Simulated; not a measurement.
# Barriers and T(E) in SiC/WS2/NbC, part 3 of 4

Aim: where the metal's Fermi level sits in the semiconductor's gap in SiC/WS2/NbC, and what the stack passes. The semiconductor is SiC zinc blende(111), undoped, with its far face capped by hydrogen, and the metal is NbC rock salt(111), with WS2 3R layers between them (two layers in the relaxed core). After relaxation the nearest pair at the metal is C–S at 2.94 Å, at a slant, too long for a bond. The common net has a side of 3.097 Å, which strains the semiconductor by +0.0 %, the layer between by -2.3 % and the metal by -2.7 %, against typed lattice constants near PBE's. The first steps treat the bulk crystals alone.

PBE+D3(BJ) DFT, plane waves, PAW files (the session's first sound run).

So far. Step 4 (Relaxing the interfaces): The largest force component on a free atom ends at 0.031 eV/Å. The work functions of the outer faces are 2.01 and 6.81 eV.

## (5) The contact's transmission, atomic planes in the barrier 6, gap between the electrodes 13.95 Å

This step: PBE DFT, plane waves, PAW files; ballistic transmission by layer matching between semi-infinite leads.

System of this step: SiC/WS2/NbC. The cell holds 35 atoms: 14 C, 7 Si, 4 S, 2 W, 7 Nb and 1 H. Its edges and angles: a = 3.097 Å, b = 3.097 Å, c = 61.432 Å, α = 90.0°, β = 90.0°, γ = 120.0°. Regions: left electrode, 14 atoms (7 C and 7 Si); barrier, 6 atoms (4 S and 2 W); right electrode, 14 atoms (7 C and 7 Nb). Vacuum lies along c.

The semiconductor is one lead and the metal the other. The lead's open channels mark its band edges against the Fermi level.

input.yaml reads:

```yaml
crystal:
  lattice:
    - [3.097, 0.0, 0.0]
    - [-1.5485, 2.6820806755, 0.0]
    - [0.0, 0.0, 61.4317239165]
  atoms:
    - { symbol: C, position: [0.66666667, 0.33333333, 0.1318536984] }
    - { symbol: Si, position: [0.0, 0.0, 0.14198899] }
    - { symbol: C, position: [0.0, 0.0, 0.1726690314] }
    - { symbol: Si, position: [0.33333333, 0.66666667, 0.1828043229] }
    - { symbol: C, position: [0.33333333, 0.66666667, 0.2134843644] }
    - { symbol: Si, position: [0.66666667, 0.33333333, 0.2236196559] }
    - { symbol: C, position: [0.66666667, 0.33333333, 0.2542996974] }
    - { symbol: Si, position: [0.0, 0.0, 0.2644349889] }
    - { symbol: C, position: [0.0, 0.0, 0.2951150304] }
    - { symbol: Si, position: [0.33333333, 0.66666667, 0.3052503219] }
    - { symbol: C, position: [0.33333333, 0.66666667, 0.3359303633] }
    - { symbol: Si, position: [0.66666667, 0.33333333, 0.3460656548] }
    - { symbol: C, position: [0.66666667, 0.33333333, 0.377230345] }
    - { symbol: Si, position: [0.0, 0.0, 0.3863527148] }
    - { symbol: S, position: [0.0, 0.0, 0.4231210589] }
    - { symbol: W, position: [0.66666667, 0.33333333, 0.4500425095] }
    - { symbol: S, position: [0.0, 0.0, 0.47624466] }
    - { symbol: S, position: [0.66666667, 0.33333333, 0.5233109555] }
    - { symbol: W, position: [0.33333333, 0.66666667, 0.5492767666] }
    - { symbol: S, position: [0.66666667, 0.33333333, 0.575395754] }
    - { symbol: C, position: [0.0, 0.0, 0.613416228] }
    - { symbol: Nb, position: [0.33333333, 0.66666667, 0.6315950491] }
    - { symbol: C, position: [0.66666667, 0.33333333, 0.6534080377] }
    - { symbol: Nb, position: [0.0, 0.0, 0.6745575215] }
    - { symbol: C, position: [0.33333333, 0.66666667, 0.6957070053] }
    - { symbol: Nb, position: [0.66666667, 0.33333333, 0.7168564891] }
    - { symbol: C, position: [0.0, 0.0, 0.7380059728] }
    - { symbol: Nb, position: [0.33333333, 0.66666667, 0.7591554566] }
    - { symbol: C, position: [0.66666667, 0.33333333, 0.7803049404] }
    - { symbol: Nb, position: [0.0, 0.0, 0.8014544242] }
    - { symbol: C, position: [0.33333333, 0.66666667, 0.822603908] }
    - { symbol: Nb, position: [0.66666667, 0.33333333, 0.8437533918] }
    - { symbol: C, position: [0.0, 0.0, 0.8649028756] }
    - { symbol: Nb, position: [0.33333333, 0.66666667, 0.8860523594] }
    - { symbol: H, position: [0.66666667, 0.33333333, 0.1139476406] }
kpoints:
  mp_grid: { grid: [12, 12, 1] }
scf:
  occupations: { method: fermi_dirac, width: 0.1 }
  max_iter: 150
hamiltonian:
  xc: pbe
efield:
  axis: 3
  dipole_correction: true
output:
  transmission:
    kmesh: [18, 18]
    e_range: [-2.5, 2.5]
    de: 0.05
    leads: [[5, 7], [27, 29]]
  dos: { projected: true, e_range: [-6, 5], de: 0.05 }
  write_potential: true
  write_density: true
  volumetric_format: npy
```

Run with:

```
$ dft run input.yaml --threads 4 --pin off --max-ram 16384MiB --backend cpu --events-out ev --progress --plain --runs-dir out
```

Numbers of over 12 decimals in the logs are rounded to 6 here.

What it wrote:

```text
[...]
Crystal: 35 atoms, lattice volume = 510.277 Å³
Basis set: ecut = 420 eV, 9901 PW (Γ)
Bands: 149, of which v1, the nominal top of the filled ones, is band 114 counted from 1 (113 counted from 0)
Symmetry: 6 space group operations
[...]
k-points: 19 of 144 (time reversal used)
[...]
SCF iter   1: F=—  HF=-64234.209851 eV  |F-HF|=—  |Δ(HF+E_count)|=         —  Δρ=1.56e-2  dr2=4.14e2  ethr=1.77e-3  p=-0.190 e·Å  D=-6.73e-2 V/Å  ΔV_dip=4.13 eV  dr2_dipole=5.32e2  V_vac-E_F(+/−)=5.08/0.96 eV  ⟨swp⟩=8.3  Hψ=15074  notcnv=0  defer=11
[...]
SCF iter  14: F=-64232.742868 eV  HF=-64232.742868 eV  |F-HF|=6.27e-8  |Δ(HF+E_count)|=   2.91e-8  Δρ=1.36e-6  dr2=5.42e-8  ethr=4.39e-11  p=-0.083 e·Å  D=-2.96e-2 V/Å  ΔV_dip=1.82 eV  dr2_dipole=1.59e-8  V_vac-E_F(+/−)=4.56/2.79 eV  ⟨swp⟩=14.2  Hψ=10492  notcnv=0
WARN: efield: at this solve's end the planar-averaged density reaches 2.02e-3 e/Å³ inside the ramp window [0.9337, 0.0663] (bound 1e-5 e/Å³); the window's nearer edge stands 2.93 Å from this solve's nearest atom along the axis. Its work functions, free energy, forces, stress, dipole, levels and responses can be off, and this figure does not tell by how much. The cell may have no vacuum along `efield.axis`. A short vacuum, a low `basis.ecutwfc` or `basis.ecutrho_ratio` and negative occupations (`scf.occupations.method`) can put density there. See the manual's quickstart, § The vacuum guard
SCF 1 converged in 14 iterations: F = -64232.742868 eV  dr2 = 5.42e-8
[...]
transmission: 221 of 2183 steps passed
transmission: 437 of 2183 steps passed
[...]
transmission: 2183 of 2183 steps passed
WARN: The output density's exchange-correlation potential varies sharply where the density is thin. Do not read a vacuum level from v_tot or v_xc, or from such a field of the output density. On a cell that repeats whose density bears no net charge and no dipole along the vacuum's axis use v_es (v_loc + v_h of the components); under efield.dipole_correction with no amplitude use v_es + v_field, which holds any externa [...]
SCF converged after 14 iterations
Free energy (F): -64232.742868 eV
[...]
Internal energy: -64232.432759 eV  (E = F + TS)
E sigma→0 (E₀):  -64232.587813 eV
Entropy (-TS):   -0.310109 eV (-8.860 meV/atom)
Fermi energy:    10.675594 eV
Dipole field:    D = -0.029489 V/Å  (p = -0.083157 e·Å, saw-weighted, corrected)
Work function:   Φ+ = 4.5597 eV (in doubt: plateau slope 3.1e-1 eV/Å)   Φ− = 2.7947 eV
[...]
Vacuum region:   at the solve's end the planar-averaged density reaches 2.02e-3 e/Å³ inside the ramp window [0.9337, 0.0663] (bound 1e-5 e/Å³)
[...]
--- Band table (eV; the first three rows and the last of 19) ---
  k-point 0: bands = [... 110 lower, 10.2356, 10.2356, 10.3187, 10.4661, 10.4661, 10.7261, 10.8538, 10.8538, ... 31 higher]
  k-point 1: bands = [... 110 lower, 9.9988, 10.0419, 10.2949, 10.4092, 10.6330, 10.7648, 11.1457, 11.2043, ... 31 higher]
  k-point 2: bands = [... 110 lower, 9.6761, 9.9920, 10.0817, 10.3062, 10.5332, 10.8178, 10.8716, 11.0852, ... 31 higher]
  k-point 18: bands = [... 110 lower, 10.2252, 10.6059, 10.8980, 11.1931, 11.5176, 11.6903, 11.6923, 11.7222, ... 31 higher]
--- Transmission ---
  basis      : 73 plane waves across, 59 finite elements along
  points     : 37, standing for a mesh of 18 x 18
  energies   : 101 from -2.500000 to 2.500000 eV about the Fermi level, 0.050000 eV apart; the leads are filled to 0.000000 eV, and channels, transmission and decay are at 0.000000 eV
  crystal 0  : C1Si1, at the sites [5, 7], period 2.5074 Å, over 15.04 Å; its Hamiltonian steps by up to 141.1 meV: too much for a lead, lay more layers or, if its atoms are ordered, name the step of that order
    offset         : up to 0.0000 Å between an atom of the period and one for which it stands
    channels       : 2.777778e-2 a spin
    conductance    : none, the energies end too early or step too widely for 300 K: set another output.transmission.e_range or a lower de, or, where they end at an eighth of basis.ecutwfc, a higher one
    slowest decay  : 0.0866 /Å at (0.4444, 0.0556)
  crystal 1  : Nb1C1, at the sites [27, 29], period 2.5985 Å, over 15.59 Å; its Hamiltonian steps by up to 34.2 meV: too much for a lead, lay more layers or, if its atoms are ordered, name the step of that order
[...]
channels       : 1.129630e0 a spin
[...]
slowest decay  : 0.0857 /Å at (0.3333, 0.2778)
  junction   : crystal 0 to crystal 1, 16.88 to 46.52 Å
    transmission   : 9.879226e-7 a spin
[...]
```

Run time: 2 min. Hardware: 4 threads of Intel Xeon Platinum 8488C (Sapphire Rapids), shared host; peak memory 2.9 GiB; 7.8 min of CPU time.

Numbers from this step:

```
free energy                                         : -64232.7429 eV
Fermi energy                                        : 10.68 eV
level to which the leads are filled                 : 0 eV from the Fermi level
transmission at the Fermi level (a spin, zone mean) : 9.88e-7
channels of the lower lead                          : 0.02778
channels of the upper lead                          : 1.130
potential step in the lower lead                    : 141.1 meV
potential step in the upper lead                    : 34.2 meV
```

One spin. Table of transmission, zone mean by energy, zero at the Fermi level:

```tsv
energy (eV)	transmission, zone mean
-2.50	0.0223
-2.35	0.0165
-2.25	0.0290
-2.10	0.0165
-1.95	0.00331
-1.80	0.00388
-1.70	5.7e-5
-1.55	1.5e-5
-1.40	0
-1.30	0
-1.15	0
-1.00	0
-0.90	0
-0.75	0
-0.60	0
-0.45	0
-0.35	0
-0.20	0
-0.05	6.2e-7
0.00	9.9e-7
0.05	1.5e-6
0.20	2.4e-6
0.35	5.0e-6
0.45	2.0e-5
0.60	1.7e-4
0.75	2.1e-4
0.90	1.1e-4
1.00	1.3e-4
1.15	1.1e-4
1.30	5.8e-4
1.40	2.9e-4
1.55	0.00216
1.60	0.0286
1.70	0.00783
1.80	0.0352
1.90	0.0476
1.95	0.0306
2.10	0.0113
2.25	0.0578
2.30	0.0895
2.35	0.0814
2.50	0.157
```

One spin. Table of open channels, zone mean by energy, zero at the Fermi level:

```tsv
energy (eV)	lower lead	upper lead
-2.50	1.03	0.667
-2.35	0.806	0.537
-2.25	0.713	0.444
-2.10	0.583	0.370
-1.95	0.435	0.352
-1.80	0.324	0.370
-1.70	0.213	0.315
-1.55	0.102	0.423
-1.40	0	0.543
-1.30	0	0.562
-1.15	0	0.694
-1.00	0	0.824
-0.90	0	0.880
-0.75	0	0.929
-0.60	0	0.892
-0.45	0	1.08
-0.35	0	1.12
-0.20	0	1.15
-0.05	0.00926	1.17
0.00	0.0278	1.13
0.05	0.0278	1.20
0.20	0.0648	1.30
0.35	0.120	1.37
0.45	0.120	1.40
0.60	0.139	1.40
0.75	0.176	1.47
0.90	0.213	1.60
1.00	0.269	1.75
1.15	0.306	1.71
1.30	0.343	1.75
1.40	0.343	1.47
1.55	0.472	1.62
1.70	0.528	1.78
1.80	0.528	1.97
1.95	0.602	2.25
2.10	0.602	2.15
2.25	0.676	1.87
2.35	0.75	1.93
2.50	0.861	1.69
```

Transmission over k1 and k2. At 0.0000 eV from the Fermi level.

Ten even steps from '_' (0.00 × 1e-5) to '@' (8.11 × 1e-5):
```
__..______________..________________
____________________________________
____________________________________
____________________________________
____________________________________
____________________________________
____________________________________
____________________________________
@@..______________________________..
____________________________________
____________________________________
____________________________________
____________________________________
____________________________________
____________________________________
____________________________________
__________________..______________..
@@________________@@________________
```
Columns: k1 (b1) from -0.5 to 0.444; rows upwards: k2 (b2) from -0.5 to 0.444.

Projected DOS an atom over height of the atomic layer and energy from the Fermi level. Layers: H C Si C Si C Si C Si C Si C Si C Si S W S S W S C Nb C Nb C Nb C Nb C Nb C Nb C Nb; projections on atoms miss part of the total, and the computed bands can run out at the top of the range; a column is the mean of 3 neighbouring layers, the last of those left over.

Ten even steps from '0' (0.00 states/eV) to '9' (1.59 states/eV), each cell a mean:
```
000000000000
000010141111
111122435232
112132537786
101123735364
001014446476
000015114357
000014014233
000014013233
000012012223
000002132126
000000242115
000000551113
010000311111
121104610000
142203421111
232314432223
132424554336
233325349996
233335537885
122224313332
221223413232
```
Columns: height of the atomic layer (Å) from 7.94 to 53.8 (not evenly spaced); rows upwards: energy from the Fermi level (eV) from -6 to 5.

The semiconductor's channels close between -1.45 and -0.10 eV. In the worse lead the potential repeats within 141 meV, which the program flags as too much for a lead, so a field runs through the lead, as a polar stacking gives, or the lead is short. At one or more of this run's solves the program warned of density in the dipole ramp over its bound, where dipole, forces and levels can be off.

(Part 3 of 4 ends here.)

[Logs are printed without paths, hosts, clocks, repeated set-up lines and the standing remarks that a program may print on its own settings, such as how far it seeks lower states.]

[Hosts, paths, dates, database ids (printed as entryN), source tags and the programs' standing remarks are cut or masked in the printed files.]
